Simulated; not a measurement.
**free-standing triangular Co monolayer: parallel and opposed starts**

Does free-standing triangular Co monolayer prefer parallel or opposed moments?

Calculated with an electronic-structure code; LDA; plane-wave spin-polarised DFT, collinear, PAW, relaxation of atoms; PAW set soft_1.

Report form: the programs' logs are mostly left out.

In doubt: warnings of the run leave room for a lower electronic state (step 5), so energies may not be the lowest and differences between runs may mislead.

**1. The structure**

The cell holds 1 atom: 1 Co. Its edges and angles: a = 3.000 Å, b = 3.000 Å, c = 14.000 Å, α = 90.0°, β = 90.0°, γ = 120.0°. model lattice. Vacuum lies along c.

**2. Coarse relaxation**

input.yaml

```yaml
crystal:
  lattice:
    - [3.0, 0.0, 0.0]
    - [-1.5, 2.598076, 0.0]
    - [0.0, 0.0, 14.0]
  atoms:
    - { symbol: Co, position: [0.0, 0.0, 0.5], spin: 2.0 }
magnetization:
  spin_polarized: true
kpoints:
  mp_grid: { grid: [10, 10, 1] }
hamiltonian:
  xc: lda
  pseudopotentials: { kind: paw, paw: { folder: soft_1 }, xc_functional: pbe }
scf:
  occupations: { method: fermi_dirac, width: 0.15 }
  lower_state_search: "off"
relax:
  adjacent_minimum: "off"
  f_tol: 0.05
  max_steps: 40
```

Started as:

```sh
$ dft run input.yaml --threads 4 --pin off --max-ram 8192MiB --backend cpu --events-out ev --progress --plain --runs-dir out
```

Wall time 1.5 s (4 threads of Arm Neoverse V1, shared host); peak memory 0.32 GiB; 4.8 s of CPU time.

The forces vanish from the start, and no atom moves.

**3. Relaxation**

input.yaml, the sections that differ from step 2:

```yaml
crystal:
  lattice:
    - [2.99999988, 0.0, 0.0]
    - [-1.49999994, 2.59807611, 0.0]
    - [0.0, 0.0, 14.0]
  atoms:
    - { symbol: Co, position: [0.0, 0.0, 0.5], spin: 2.0 }
kpoints:
  mp_grid: { grid: [14, 14, 1] }
relax:
  adjacent_minimum: "off"
  f_tol: 0.01
  max_steps: 60
# magnetization, hamiltonian, scf: as in step 2
```

Wall time 2.3 s (4 threads); peak memory 0.35 GiB.

The forces vanish from the start, and no atom moves.

**4. Start 1: ferro +**

A self-consistent run from these starting moments shows which magnetic state they lead to.

All moments start parallel, the simplest order.

input.yaml, the sections that differ from step 3:

```yaml
scf:
  occupations: { method: fermi_dirac, width: 0.15 }
checkpoint:
  write: ground.run
  compress: false
  write_wavefunctions: false
  write_every: 100000
# crystal, magnetization, kpoints, hamiltonian: as in step 3
# relax: removed
```

Run time: 2.6 s. Hardware: 4 threads; peak memory 0.35 GiB; 8 s of CPU time.

Site moment by atom:

```csv
atom,site moment (μB)
Co1,2.15
```

The run ends ferromagnetic, with moments up to 2.15 μB.

**5. Start 2: antiferro q=(0,1/2,0) +−**

Wavevectors q are in fractions of the reciprocal vectors of the first cell as typed.

Opposed moments come next; the k mesh has the same density, so that energies compare.

The cell is doubled to 2 atoms to hold this order.

input.yaml, the sections that differ from step 4:

```yaml
crystal:
  lattice:
    - [2.99999988, 0.0, 0.0]
    - [-2.99999988, 5.19615222, 0.0]
    - [0.0, 0.0, 14.0]
  atoms:
    - { symbol: Co, position: [0.0, 0.0, 0.5], spin: 2.0 }
    - { symbol: Co, position: [0.0, 0.5, 0.5], spin: -2.0 }
kpoints:
  mp_grid: { grid: [14, 7, 1] }
output:
  write_density: true
  write_potential: true
  elf: true
  volumetric_format: npy
# magnetization, hamiltonian, scf, checkpoint: as in step 4
```

It took 14 s on 4 threads; peak memory 0.72 GiB.

Site moment by atom:

```csv
atom,site moment (μB)
Co1,2.10
Co2,-2.10
```

The run ends antiferromagnetic, with moments up to 2.10 μB, 112 meV an atom above the first run in free energy.

**6. The states side by side**

Lowest of the starts tried; no proof of the ground state. Ranking, by row:

```csv
typed order,final state,order kept,energy over the lowest (meV an atom),energy (meV a magnetic atom),largest moment (μB),net moment (μB a cell),atoms
ferro +,ferromagnetic,yes,0,0,2.15,2.126,1
"antiferro q=(0,1/2,0) +-",antiferromagnetic,yes,112,112,2.099,0,2
```

**7. Outcome**

| Property | Result |
| --- | --- |
| lowest state found | ferromagnetic (typed ferro +) |
| largest site moment in that state | 2.15 μB |
| net moment a cell in that state | 2.13 μB |
| next state | antiferromagnetic, 112 meV a magnetic atom higher |

In words: Of the runs that finished, the ferromagnetic state from the start «ferro +» lies lowest, with moments up to 2.15 μB, 112 meV a magnetic atom below the next, an antiferromagnetic state. The moments on Co change by no more than 3 % between the orders, so they keep their size. These are free energies at a smearing of 0.15 eV; extrapolated to zero width the step to the next state is 147 meV a magnetic atom.

Caveats: Only free energies at a smearing of 0.15 eV are compared; with states at the Fermi level the differences shift at zero width. Only 2 distinct end states were reached, which is no proof of the ground state: further patterns and wavevectors are not in the ranking.

[Logs and program files are shortened in this print: banners, set-up blocks, solver, clock and traceback lines can be left out without a mark of their own.]

[Logs are printed without paths, hosts, clocks, repeated set-up lines and the standing remarks that a program may print on its own settings, such as how far it seeks lower states.]

[Hosts, paths, dates, database ids (printed as entryN), source tags and the programs' standing remarks are cut or masked in the printed files.]

[Where a cell is said to come from a database of computed structures, the database is the Materials Project.]
